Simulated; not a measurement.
# Which metal contacts 1T-PdS2? The Schottky-Mott estimate

If a metal and one layer of 1T-PdS2 lined up by their vacuum levels alone, the barrier for electrons would be the work function less the affinity, and that for holes the ionisation energy less the work function. What does that give for common contact metals?

**Method.** Plane waves with PAW datasets (the program's set soft_2), PBE. Layers: cell and atoms relaxed with a dispersion term, band edges read against the vacuum level. Here the gap is 1.23 eV, the ionisation energy 6.29 eV and the affinity 5.06 eV. Metals: relaxed slabs of 7 layers at the tabulated experimental lattice constant, Fermi-Dirac smearing of 0.1 eV, Ni with spin. Labels allow 0.1 eV either way.

Results:

| metal | work function (eV) | barrier for electrons (eV) | barrier for holes (eV) | by the rule |
| --- | --- | --- | --- | --- |
| Sc(0001) | 3.59 | −1.47 | 2.70 | no barrier for electrons |
| Al(111) | 4.03 | −1.03 | 2.26 | no barrier for electrons |
| Hf(0001) | 4.33 | −0.73 | 1.96 | no barrier for electrons |
| Ti(0001) | 4.37 | −0.69 | 1.92 | no barrier for electrons |
| Ag(111) | 4.49 | −0.57 | 1.80 | no barrier for electrons |
| Mo(110) | 4.56 | −0.50 | 1.73 | no barrier for electrons |
| Cu(111) | 4.82 | −0.24 | 1.47 | no barrier for electrons |
| W(110) | 4.84 | −0.22 | 1.45 | no barrier for electrons |
| Ru(0001) | 5.01 | −0.05 | 1.28 | at the conduction edge |
| Ni(111) | 5.06 | 0.00 | 1.23 | at the conduction edge |
| Pd(111) | 5.24 | 0.18 | 1.05 | favours electrons |
| Au(111) | 5.27 | 0.21 | 1.02 | favours electrons |
| Pt(111) | 5.71 | 0.65 | 0.58 | mid-gap |

**Answer.** By the rule the Fermi level lies over the conduction edge for 10, inside the gap for 3 and under the valence edge for 0 of the 13 metals. The middle of the gap lies 5.67 eV under the vacuum level: metals with a smaller work function favour electrons, those with a larger one holes. Worked for Cu(111): 4.82 − 5.06 = −0.24 eV and 6.29 − 4.82 = 1.47 eV, which add up to the gap, 1.23 eV.

**Limits.** This is the limit without any interaction. A real contact lowers the metal's work function by compressing its electron tail, moves charge and can pin the Fermi level, so barriers at bonded contacts depend far less on the metal; van der Waals contacts come nearer to the rule. The layer is built from a prototype, and its stability was not tested. PBE gaps usually lie under quasiparticle gaps, which makes the two barriers together too small, and a missing barrier can be an artefact of that. Spin-orbit coupling is left out. The table is a selection: not every member that was run is listed.

Wall times in the study that this comes from, which may hold more runs than are used here, on shared hosts:

| run | level | formula | atoms | k-mesh | cutoff | hardware | runs | wall time |
| --- | --- | --- | --- | --- | --- | --- | --- | --- |
| cell relaxation | PBE-D3(BJ) | PdS2 | 3 | 12×12×1 | 420 eV | 2 threads of Intel Xeon Platinum 8488C (Sapphire Rapids) | 1 | 16 s |
| SCF, bands and DOS | PBE-D3(BJ) | PdS2 | 3 | 18×18×1 | 420 eV | 2 threads of Intel Xeon Platinum 8488C (Sapphire Rapids) | 1 | 8.9 s |
| SCF and bands | PBE-D3(BJ) | PdS2 | 3 | 18×18×1 | 420 eV | 2 threads of Intel Xeon Platinum 8488C (Sapphire Rapids) | 2 | 11 to 14 s each |
| SCF | PBE | Sc | 7 | 14×14×1 | 420 eV to 1350 eV | 2 threads of Intel Xeon 6975P-C (Granite Rapids) | 3 | 40 s to 3.2 min each |
| SCF | LDA | Sc | 7 | 14×14×1 | 420 eV to 1061.2 eV | 2 threads of Intel Xeon 6975P-C (Granite Rapids) | 2 | 42 s to 3.1 min each |
| SCF | PBEsol | Sc | 7 | 14×14×1 | 420 eV | 2 threads of Intel Xeon 6975P-C (Granite Rapids) | 1 | 42 s |
| SCF | RPBE | Sc | 7 | 14×14×1 | 420 eV | 2 threads of Intel Xeon 6975P-C (Granite Rapids) | 1 | 43 s |
| SCF | r2SCAN | Sc | 7 | 14×14×1 | 500 eV | 2 threads of Intel Xeon 6975P-C (Granite Rapids) | 1 | 67 s |
| relaxation of atoms | PBE | Sc | 7 | 14×14×1 | 420 eV | 2 threads of Intel Xeon 6975P-C (Granite Rapids) | 1 | 50 s |
| SCF | PBE | Al | 7 | 16×16×1 | 420 eV to 570 eV | 2 threads of Arm Neoverse V2 | 3 | 8.6 to 12 s each |
| SCF | LDA | Al | 7 | 16×16×1 | 420 eV to 598.7 eV | 2 threads of Arm Neoverse V2 | 2 | 8.1 to 12 s each |
| SCF | PBEsol | Al | 7 | 16×16×1 | 420 eV | 2 threads of Arm Neoverse V2 | 1 | 7.6 s |
| SCF | RPBE | Al | 7 | 16×16×1 | 420 eV | 2 threads of Arm Neoverse V2 | 1 | 7.6 s |
| SCF | r2SCAN | Al | 7 | 16×16×1 | 500 eV | 2 threads of Arm Neoverse V2 | 1 | 16 s |
| relaxation of atoms | PBE | Al | 7 | 16×16×1 | 420 eV | 2 threads of Arm Neoverse V2 | 1 | 13 s |
| SCF | PBE | Hf | 7 | 15×15×1 | 420 eV to 1230 eV | 4 threads of Intel Xeon 6975P-C (Granite Rapids) | 3 | 51 s to 2.9 min each |
| SCF | LDA | Hf | 7 | 15×15×1 | 420 eV to 789.1 eV | 4 threads of Intel Xeon 6975P-C (Granite Rapids) | 2 | 45 to 48 s each |
| SCF | PBEsol | Hf | 7 | 15×15×1 | 420 eV | 4 threads of Intel Xeon 6975P-C (Granite Rapids) | 1 | 49 s |
| SCF | RPBE | Hf | 7 | 15×15×1 | 420 eV | 4 threads of Intel Xeon 6975P-C (Granite Rapids) | 1 | 49 s |
| SCF | r2SCAN | Hf | 7 | 15×15×1 | 500 eV | 4 threads of Intel Xeon 6975P-C (Granite Rapids) | 1 | 85 s |
| relaxation of atoms | PBE | Hf | 7 | 15×15×1 | 420 eV | 4 threads of Intel Xeon 6975P-C (Granite Rapids) | 1 | 2.8 min |
| SCF | PBE, spin-orbit | Hf | 7 | 15×15×1 | 420 eV | 4 threads of Intel Xeon 6975P-C (Granite Rapids) | 1 | 5.3 min |
| SCF | PBE | Ti | 7 | 16×16×1 | 420 eV to 1230 eV | 2 threads of Arm Neoverse N1 | 3 | 63 s to 7.6 min each |
| SCF | LDA | Ti | 7 | 16×16×1 | 420 eV to 1142.9 eV | 2 threads of Arm Neoverse N1 | 2 | 63 s to 6.5 min each |
| SCF | PBEsol | Ti | 7 | 16×16×1 | 420 eV | 2 threads of Arm Neoverse N1 | 1 | 62 s |
| SCF | RPBE | Ti | 7 | 16×16×1 | 420 eV | 2 threads of Arm Neoverse N1 | 1 | 60 s |
| SCF | r2SCAN | Ti | 7 | 16×16×1 | 500 eV | 2 threads of Arm Neoverse N1 | 1 | 2.1 min |
| relaxation of atoms | PBE | Ti | 7 | 16×16×1 | 420 eV | 2 threads of Arm Neoverse N1 | 1 | 3.1 min |
| SCF | PBE | various | 7 | 16×16×1 to 18×18×1 | 420 eV to 1800 eV | 4 threads of Arm Neoverse N1 | 24 | 37 s to 23 min each |
| SCF | LDA | various | 7 | 16×16×1 to 18×18×1 | 420 eV to 1251.7 eV | 4 threads of Arm Neoverse N1 | 16 | 36 s to 5.9 min each |
| SCF | PBEsol | various | 7 | 16×16×1 to 18×18×1 | 420 eV | 4 threads of Arm Neoverse N1 | 8 | 37 s to 1.7 min each |
| SCF | RPBE | various | 7 | 16×16×1 to 18×18×1 | 420 eV | 4 threads of Arm Neoverse N1 | 8 | 36 s to 1.7 min each |
| SCF | r2SCAN | various | 7 | 16×16×1 to 18×18×1 | 500 eV | 4 threads of Arm Neoverse N1 | 8 | 73 s to 3.1 min each |
| relaxation of atoms | PBE | various | 7 | 16×16×1 to 18×18×1 | 420 eV | 4 threads of Arm Neoverse N1 | 8 | 82 s to 4.4 min each |
| SCF | PBE, spin-orbit | various | 7 | 16×16×1 to 17×17×1 | 420 eV | 4 threads of Arm Neoverse N1 | 7 | 4.8 to 13 min each |
| SCF | PBE, spin-polarised | Ni | 7 | 19×19×1 | 420 eV to 1400 eV | 4 threads of Arm Neoverse N1 | 2 | 2.9 to 15 min each |
| SCF | LDA, spin-polarised | Ni | 7 | 19×19×1 | 420 eV to 1333.4 eV | 4 threads of Arm Neoverse N1 | 2 | 3.7 to 14 min each |
| SCF | PBEsol, spin-polarised | Ni | 7 | 19×19×1 | 420 eV | 4 threads of Arm Neoverse N1 | 1 | 2.9 min |
| SCF | RPBE, spin-polarised | Ni | 7 | 19×19×1 | 420 eV | 4 threads of Arm Neoverse N1 | 1 | 2.8 min |
| SCF | r2SCAN, spin-polarised | Ni | 7 | 19×19×1 | 500 eV | 4 threads of Arm Neoverse N1 | 1 | 34 min |
| relaxation of atoms | PBE, spin-polarised | Ni | 7 | 19×19×1 | 420 eV | 4 threads of Arm Neoverse N1 | 1 | 4.9 min |
